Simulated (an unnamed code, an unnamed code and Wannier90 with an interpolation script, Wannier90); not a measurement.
# Settings in Wannier-interpolated G0W0: GaN (honeycomb monolayer), part 2 of 2

Aim: vary the Wannier model and the GW settings for GaN (honeycomb monolayer) and see what the interpolated bands lose.

Wannier90 4.0.3; maximally localised Wannier functions from the overlaps of PBE states (plane waves, PAW). Known limits of the many-body steps: not at the basis limit; no spin-orbit coupling.

So far. Step 2 (Wannier model on 24×24×1, by Wannier90): Near the gap the model misses directly solved bands by 0.2 meV r.m.s. and by 1 meV at most in the window tested. This tests the starting bands, not the corrections carried with them. Step 3 (Wannier model on 24×24×1, by the program's own …): Near the gap the model misses directly solved bands by 0.2 meV r.m.s. and by 1 meV at most in the window tested. This tests the starting bands, not the corrections carried with them.

**4. Wannier model on 12×12×1, by Wannier90**

This step: maximally localised Wannier functions from the overlaps of PBE states (plane waves, PAW).

Input file w.win:

```
num_iter = 1200
conv_tol = 1.0e-8
conv_window = 5
dis_num_iter = 4000
dis_conv_tol = 1.0e-8
dis_mix_ratio = 0.7
write_hr = true
use_ws_distance = false
num_print_cycles = 50
! dft wannier90 interface
! projections by site (counted from 0) and shell: 0 4S, 0 4P, 1 2P
! states of the run's bands (counted from 1): 1-32
num_bands = 32
num_wann  = 7
dis_win_min = -11.52
dis_win_max = 10.59
dis_froz_min = -11.52
dis_froz_max = -0.24
guiding_centres = true
shell_list = 2 1

begin unit_cell_cart
Ang
       3.2121514812944487  -2.8867505049928965e-11                      0.0
      -1.6060757406222244        2.781804783619241                      0.0
                      0.0                      0.0                     23.2
end unit_cell_cart

begin atoms_frac
Ga        0.3333333333333333       0.6666666666666666                      0.5
N         0.6666666666666666       0.3333333333333333                      0.5
end atoms_frac

mp_grid = 12 12 1

[... the mesh's points ...]
```

On the command line:

```console
$ OMP_NUM_THREADS=1 mpirun -n 8 wannier90.x w > wannier90.x.log
```

Numbers of over 12 decimals in the logs are rounded to 6 here.

The program printed:

```text
[banner, memory and clock lines left out]
TEM
                                    ------

                              Lattice Vectors (Ang)
                    a_1     3.212151  -0.000000   0.000000
                    a_2    -1.606076   2.781805   0.000000
                    a_3     0.000000   0.000000  23.200000

                   Unit Cell Volume:     207.30542  (Ang^3)

                        Reciprocal-Space Vectors (Ang^-1)
                    b_1     1.956068   1.129336  -0.000000
                    b_2     0.000000   2.258672  -0.000000
                    b_3    -0.000000  -0.000000   0.270827

 *----------------------------------------------------------------------------*
 |   Site       Fractional Coordinate          Cartesian Coordinate (Ang)     |
 +----------------------------------------------------------------------------+
 | ga   1   0.33333   0.66667   0.50000   |    0.00000   1.85454  11.60000    |
 | n    1   0.66667   0.33333   0.50000   |    1.60608   0.92727  11.60000    |
 *----------------------------------------------------------------------------*
                                ------------
                                K-POINT GRID
                                ------------

             Grid size = 12 x 12 x  1      Total points =  144

 *---------------------------------- MAIN ------------------------------------*
 |  Number of Wannier Functions               :                 7             |
 |  Number of Objective Wannier Functions     :                 7             |
 |  Number of input Bloch states              :                32             |
 |  Output verbosity (1=low, 5=high)          :                 1             |
 |  Timing Level (1=low, 5=high)              :                 1             |
[...]
O_D=      0.0781823 O_OD=      4.0450073 O_TOT=     17.7193752 <-- SPRD
 Delta: O_D= -0.4416697E-05 O_OD= -0.5035926E-04 O_TOT= -0.5477595E-04 <-- DLTA

             <<<     Delta < 1.000E-08  over  5 iterations     >>>
             <<< Wannierisation convergence criteria satisfied >>>

 Final State
[...]
WF centre and spread    2  (  0.000000,  1.854537,-11.599998 )     4.53502951
[...]
WF centre and spread    5  (  1.606076,  0.927268,-11.600000 )     1.43512195
  WF centre and spread    6  (  1.606076,  0.986319, 11.600000 )     1.23147030
  WF centre and spread    7  (  1.606076,  0.876605, 11.600000 )     1.21899257
  Sum of centres and spreads (  4.818227, 10.200154, 34.800000 )    17.71920172

         Spreads (Ang^2)       Omega I      =    13.596185619
        ================       Omega D      =     0.078178302
                               Omega OD     =     4.044837797
    Final Spread (Ang^2)       Omega Total  =    17.719201718

 Writing checkpoint file w.chk... done

 *---------------------------------------------------------------------------*
 |                               PLOTTING                                    |
 *---------------------------------------------------------------------------*

 All done: wannier90 exiting
```

Numbers from this step:

* gauge-invariant spread: 13.60 Å²
* diagonal spread: 0.07818 Å²
* off-diagonal spread: 4.045 Å²
* total spread: 17.72 Å²
* disentanglement steps: 125
* r.m.s. interpolation error: 0.001282 eV
* r.m.s. error near the gap: 0.001641 eV

Near the gap the model misses directly solved bands by 1.6 meV r.m.s. and by 7 meV at most in the window tested. This tests the starting bands, not the corrections carried with them.

Frozen up to 5.05 eV; above it the model need not follow the bands. Electronic bands along the path, in eV, zero at the valence-band top; v1 is the highest filled band, c1 the lowest empty one:

```tsv
point	v3	v2	v1	c1	c2	c3	c4
Γ	-2.57	-0.30	-0.30	2.15	4.77	10.93	10.93
halfway	-3.51	-1.66	-1.26	4.16	5.49	8.85	13.11
M	-6.07	-2.08	-0.34	4.77	5.26	8.65	15.39
halfway	-5.86	-3.15	-0.19	4.92	6.42	8.83	13.16
K	-5.55	-4.24	0.00	5.07	7.38	9.49	11.31
halfway	-3.89	-1.93	-1.39	4.75	5.50	8.78	13.14
Γ	-2.57	-0.30	-0.30	2.15	4.77	10.93	10.93
```

The same for Kohn-Sham, solved directly:

```tsv
point	v3	v2	v1	c1	c2	c3	c4
Γ	-2.57	-0.30	-0.30	2.15	4.77	5.15	5.92
M	-6.07	-2.08	-0.34	4.77	5.23	8.25	9.23
K	-5.55	-4.24	0.00	5.07	7.38	8.87	9.34
Γ	-2.57	-0.30	-0.30	2.15	4.77	5.15	5.92
```

The first set of electronic bands as a text plot (rows in eV, shown from -6.1 to 8.2 only):

```
    7.9 |
    7.3 |                            ++++++++
    6.7 |                          ++        ++
    6.1 |                         +            +++
    5.5 |       ++++++++  ++++++++             ++++++++++
    4.9 |+++++++      +++++++++++++++++++++++++     ++   ++++++++
    4.3 |         ++++                                +++
    3.7 |       ++                                       ++
    3.1 |     ++                                           ++
    2.5 | ++++                                               +++
    1.9 |+                                                      +
    1.3 |
    0.7 |
    0.2 |                           *********
   -0.4 |*******        ************         *****         ******
   -1.0 |   **  ********                          **     **
   -1.6 |     **  ******                            *****  **
   -2.2 |   ******      ********                  ****   ****
   -2.8 |***    **              ***            ***    ***    ****
   -3.4 |         **               **        **
   -4.0 |           **               ********       **
   -4.6 |                                         **
   -5.2 |             **                     *****
   -5.8 |               *********************
         Γ                   M           K                      Γ
```

**5. A faulty Wannier input**

Changes to w.win since step 4:

```diff
@@ -10,6 +10,6 @@
 ! dft wannier90 interface
-! projections by site (counted from 0) and shell: 0 4S, 0 4P, 1 2P
+! projections by site (counted from 0) and shell: 1 2P
 ! states of the run's bands (counted from 1): 1-32
 num_bands = 32
-num_wann  = 7
+num_wann  = 3
 dis_win_min = -11.52
```

The program printed:

```text
[banner, memory and clock lines left out]
TEM
                                    ------

                              Lattice Vectors (Ang)
                    a_1     3.212151  -0.000000   0.000000
                    a_2    -1.606076   2.781805   0.000000
                    a_3     0.000000   0.000000  23.200000

                   Unit Cell Volume:     207.30542  (Ang^3)

                        Reciprocal-Space Vectors (Ang^-1)
                    b_1     1.956068   1.129336  -0.000000
                    b_2     0.000000   2.258672  -0.000000
                    b_3    -0.000000  -0.000000   0.270827

 *----------------------------------------------------------------------------*
 |   Site       Fractional Coordinate          Cartesian Coordinate (Ang)     |
 +----------------------------------------------------------------------------+
 | ga   1   0.33333   0.66667   0.50000   |    0.00000   1.85454  11.60000    |
 | n    1   0.66667   0.33333   0.50000   |    1.60608   0.92727  11.60000    |
 *----------------------------------------------------------------------------*
                                ------------
                                K-POINT GRID
                                ------------

             Grid size = 12 x 12 x  1      Total points =  144

 *---------------------------------- MAIN ------------------------------------*
 |  Number of Wannier Functions               :                 3             |
 |  Number of Objective Wannier Functions     :                 3             |
 |  Number of input Bloch states              :                32             |
 |  Output verbosity (1=low, 5=high)          :                 1             |
 |  Timing Level (1=low, 5=high)              :                 1             |
[...]
|             2         0.000000    0.000000   -0.270827     6.816889        |
 |             3         0.000000    0.188223    0.000000     9.408812        |
[...]
|             7        -0.163006   -0.094111    0.000000     9.408812        |
 |             8        -0.163006    0.094111    0.000000     9.408812        |
[...]
|                           b_k Directions (Ang^-1)                          |
 |                           -----------------------                          |
 |            No.           x           y           z                         |
 |            ---        --------------------------------                     |
 |             1         0.000000    0.000000    0.270827                     |
 |             2         0.000000    0.188223    0.000000                     |
 |             3         0.163006    0.094111    0.000000                     |
 |             4         0.163006   -0.094111    0.000000                     |
[...]
Starting a new Wannier90 calculation ...

 Reading overlaps from w.mmn    : dft wannier90 interface

 Reading projections from w.amn : dft wannier90 interface

 *------------------------------- DISENTANGLE --------------------------------*
 +----------------------------------------------------------------------------+
 |                              Energy  Windows                               |
 |                              ---------------                               |
 |                   Outer:  -11.52000  to   10.59000  (eV)                   |
 |                   Inner:  -11.52000  to   -0.24000  (eV)                   |
 +----------------------------------------------------------------------------+
 ERROR AT K-POINT    1 THERE ARE  5 BANDS INSIDE THE INNER WINDOW AND ONLY 3 TARGET BANDS
BANDS: (eV)  -7.86328   -5.59509   -5.59509   -3.14133   -0.52574   -0.14356    0.62276    0.83816    1.94960    2.40392
   3.69724    4.52335    5.63205    5.63205    5.98181    7.18742    8.87108   10.28069
 Exiting.......
 dis_windows: More states in the frozen window than target WFs
 (rank: 0)
```

The run stopped with an error.

The program's words: ERROR AT K-POINT    1 THERE ARE  5 BANDS INSIDE THE INNER WINDOW AND ONLY 3 TARGET BANDS dis_windows: More states in the frozen window than target WFs thus causing the job to be terminated. The first process to do so was:

The fault put into this input: trial orbitals that do not span the target bands.

**6. G0W0: 12×12×1 mesh, 336 empty bands, screening to 80 eV**

G0W0 replaces the xc potential by the self-energy, built once from these orbitals. Only a window of levels is corrected, while the sums run over the empty bands that the input names.

This step: G0W0 on PBE, plane waves, PAW.

Input file input.yaml:

```yaml
crystal:
  lattice:
    - [3.2121514813, 0.0, 0.0]
    - [-1.6060757406, 2.7818047836, 0.0]
    - [0.0, 0.0, 23.2]
  atoms:
    - { symbol: Ga, position: [0.3333333333, 0.6666666667, 0.4999999355] }
    - { symbol: "N", position: [0.6666666667, 0.3333333333, 0.5000000645] }
  periodic: [true, true, false]
kpoints:
  mp_grid: { grid: [12, 12, 1] }
hamiltonian:
  xc: pbe
scf:
  occupations: { method: fixed }
gw:
  n_empty_bands: 336
  ecut_chi: 80.0
  qp_bands: [v3, c2]
  screening: { model: contour_deformation }
```

On the command line:

```console
$ dft run input.yaml --threads 12 --pin off --max-ram 22118MiB --backend cpu --events-out ev --progress --plain --runs-dir out
```

The program printed:

```text
[...]
Crystal: 2 atoms, lattice volume = 207.305 Å³
Basis set: ecut = 420 eV, 4085 PW (Γ)
Bands: 13, of which v1, the nominal top of the filled ones, is band 9 counted from 1 (8 counted from 0)
Symmetry: 12 space group operations
[...]
k-points: 19 of 144 (time reversal used)
[...]
1     9     -5.7365   -24.1540     2.7978   -20.3794  0.7606    -6.7337    -6.7134  root
[...]
18     8     -9.5390   -20.0939     3.7119   -15.2613  0.7054   -10.7226   -10.6597  root
    18     9     -5.2953   -21.0732     3.0079   -17.0913  0.7397    -6.2936    -6.2694  root
    18    10     -0.2261    -5.2306    -3.4743    -9.6459  0.7982     0.7367     0.7150  root
    18    11      2.0836    -9.4883    -4.3924   -15.3021  0.7314     3.5952     3.5051  root
[key lines of the parts left out:]
SCF converged after 6 iterations
Free energy (F): -4167.206485 eV
Fermi energy:    -5.295306 eV
```

The job ended after 5.6 min (12 threads; peak memory 5.6 GiB; 61 min of CPU time).

The G0W0 gap on the mesh is 4.186 eV.

**7. G0W0: 6×6×1 mesh, 336 empty bands, screening to 80 eV**

Changes to input.yaml since step 6:

```diff
@@ -10,3 +10,3 @@
 kpoints:
-  mp_grid: { grid: [12, 12, 1] }
+  mp_grid: { grid: [6, 6, 1] }
 hamiltonian:
```

The program printed:

```text
[...]
Crystal: 2 atoms, lattice volume = 207.305 Å³
Basis set: ecut = 420 eV, 4085 PW (Γ)
Bands: 13, of which v1, the nominal top of the filled ones, is band 9 counted from 1 (8 counted from 0)
Symmetry: 12 space group operations
[...]
k-points: 7 of 36 (time reversal used)
[...]
6     7    -10.8396   -21.2000     4.0398   -16.1712  0.6701   -11.8890   -11.8287  root
     6     8     -9.5331   -20.0929     3.7508   -15.2600  0.6986   -10.6744   -10.6152  root
     6     9     -5.2898   -21.0768     3.0581   -17.0887  0.7311    -6.2481    -6.2198  root
     6    10     -0.2242    -5.2237    -3.5287    -9.6445  0.7880     0.6923     0.6679  root
     6    11      2.0885    -9.4871    -4.4374   -15.2990  0.7376     3.5895     3.4629  root ?
[key lines of the parts left out:]
SCF converged after 7 iterations
Free energy (F): -4167.202444 eV
Fermi energy:    -5.289768 eV
```

Elapsed: 31 s, on 12 threads; peak memory 3.4 GiB; 5.6 min of CPU time.

The G0W0 gap on the mesh is 4.113 eV.

**8. G0W0: 12×12×1 mesh, 156 empty bands, screening to 48 eV**

Changes to input.yaml since step 7:

```diff
@@ -10,3 +10,3 @@
 kpoints:
-  mp_grid: { grid: [6, 6, 1] }
+  mp_grid: { grid: [12, 12, 1] }
 hamiltonian:
@@ -16,4 +16,4 @@
 gw:
-  n_empty_bands: 336
-  ecut_chi: 80.0
+  n_empty_bands: 156
+  ecut_chi: 48
   qp_bands: [v3, c2]
```

The program printed:

```text
[...]
Crystal: 2 atoms, lattice volume = 207.305 Å³
Basis set: ecut = 420 eV, 4085 PW (Γ)
Bands: 13, of which v1, the nominal top of the filled ones, is band 9 counted from 1 (8 counted from 0)
Symmetry: 12 space group operations
[...]
k-points: 19 of 144 (time reversal used)
[...]
18     7    -10.8445   -21.2058     4.2286   -16.1728  0.6696   -11.6881   -11.6489  root
    18     8     -9.5390   -20.0939     3.9002   -15.2613  0.7049   -10.5135   -10.4714  root
    18     9     -5.2953   -21.0732     3.1787   -17.0913  0.7450    -6.1147    -6.0986  root
    18    10     -0.2261    -5.2306    -3.3213    -9.6459  0.7978     0.8992     0.8680  root
    18    11      2.0836    -9.4883    -4.2014   -15.3021  0.7324     3.8232     3.6961  root ?
[key lines of the parts left out:]
SCF converged after 6 iterations
Free energy (F): -4167.206485 eV
Fermi energy:    -5.295306 eV
```

It took 72 s on 12 threads; peak memory 2.3 GiB.

The G0W0 gap on the mesh is 4.061 eV.

**9. G0W0: 12×12×1 mesh, 336 empty bands, screening to 80 eV, plasmon pole**

Changes to input.yaml since step 8:

```diff
@@ -16,5 +16,5 @@
 gw:
-  n_empty_bands: 156
-  ecut_chi: 48
+  n_empty_bands: 336
+  ecut_chi: 80.0
   qp_bands: [v3, c2]
-  screening: { model: contour_deformation }
+  screening: { model: godby_needs }
```

The program printed:

```text
[...]
Crystal: 2 atoms, lattice volume = 207.305 Å³
Basis set: ecut = 420 eV, 4085 PW (Γ)
Bands: 13, of which v1, the nominal top of the filled ones, is band 9 counted from 1 (8 counted from 0)
Symmetry: 12 space group operations
[...]
k-points: 19 of 144 (time reversal used)
[...]
1     9     -5.7365   -24.1540     2.7507   -20.3794  0.7977    -6.7675    -6.7605  root
[...]
18     8     -9.5390   -20.0939     3.4021   -15.2613  0.7873   -10.9904   -10.9695  root
    18     9     -5.2953   -21.0732     2.9030   -17.0913  0.7887    -6.3828    -6.3742  root
    18    10     -0.2261    -5.2306    -3.4553    -9.6459  0.8487     0.7401     0.7340  root
    18    11      2.0836    -9.4883    -4.0935   -15.3021  0.8117     3.8282     3.8040  root
[key lines of the parts left out:]
SCF converged after 6 iterations
Free energy (F): -4167.206485 eV
Fermi energy:    -5.295306 eV
```

Run time: 4.9 min. Hardware: 12 threads; peak memory 5.6 GiB.

The G0W0 gap on the mesh is 4.298 eV.

**10. Interpolated results**

Times are wall times on 12 threads of Arm Neoverse V2, shared host, good to a factor of about two.

```tsv
GW mesh	empty bands	cutoff (eV)	frequency	gap on mesh (eV)	gap over zone (eV)	direct gap (eV)	valence width (eV)	GW time
12×12×1	336	80	contour deformation	4.186	4.186	4.475	6.181	5.6 min
6×6×1	336	80	contour deformation	4.113	4.115	4.415	6.182	31 s
12×12×1	156	48	contour deformation	4.061	4.061	4.292	6.164	72 s
12×12×1	336	80	plasmon pole	4.298	4.298	4.523	6.541	4.9 min
```

**11. Summary of results**

| Item | Value |
| --- | --- |
| 12×12×1 mesh, 336 empty bands, screening to 80 eV | 4.19 eV |
| 6×6×1 mesh, 336 empty bands, screening to 80 eV | 4.12 eV |
| 12×12×1 mesh, 156 empty bands, screening to 48 eV | 4.06 eV |
| 12×12×1 mesh, 336 empty bands, screening to 80 eV, plasmon pole | 4.30 eV |

The largest change, −0.12 eV in the gap over the zone, comes with 12×12×1 mesh, 156 empty bands, screening to 48 eV. The first run is a reference, not a converged one, and where a row moves several settings no single cause can be named. Rows on another GW mesh add that mesh's corrections to the bands of the one model. The program's own minimiser ends at the same spread as the first model, 18.5 Å², from the same trial orbitals; this need not be the lowest minimum. Coarser Wannier mesh (12×12×1): the miss near the gap goes from under 1 (the model on 24×24×1) to 2 meV and the total spread from 18.5 to 17.7 Å². With 6×6×1 mesh, 336 empty bands, screening to 80 eV the gap over the zone moves by −0.07 eV and that on the mesh by −0.07 eV. With 12×12×1 mesh, 156 empty bands, screening to 48 eV the gap over the zone moves by −0.12 eV and that on the mesh by −0.13 eV. With 12×12×1 mesh, 336 empty bands, screening to 80 eV, plasmon pole the gap over the zone moves by +0.11 eV and that on the mesh by +0.11 eV. Gaps over the zone and on the mesh differ where an edge lies off the mesh, or where a GW run starts from another density: the starting gap over the zone is 2.154 eV, on the GW meshes it is 2.154 eV and 2.152 eV. The many-body steps are scalar-relativistic: spin-orbit coupling is not in them.

[Paths, hosts, dates, memory and timing lines, banners, echoed tables and standing remarks are left out of the program output.]

[Logs are printed without paths, hosts, clocks, repeated set-up lines and the standing remarks that a program may print on its own settings, such as how far it seeks lower states.]

[Runs of the session that timed out or met a known fault of the program may be left out.]

[Hosts, paths, dates, database ids (printed as entryN), source tags and the programs' standing remarks are cut or masked in the printed files.]
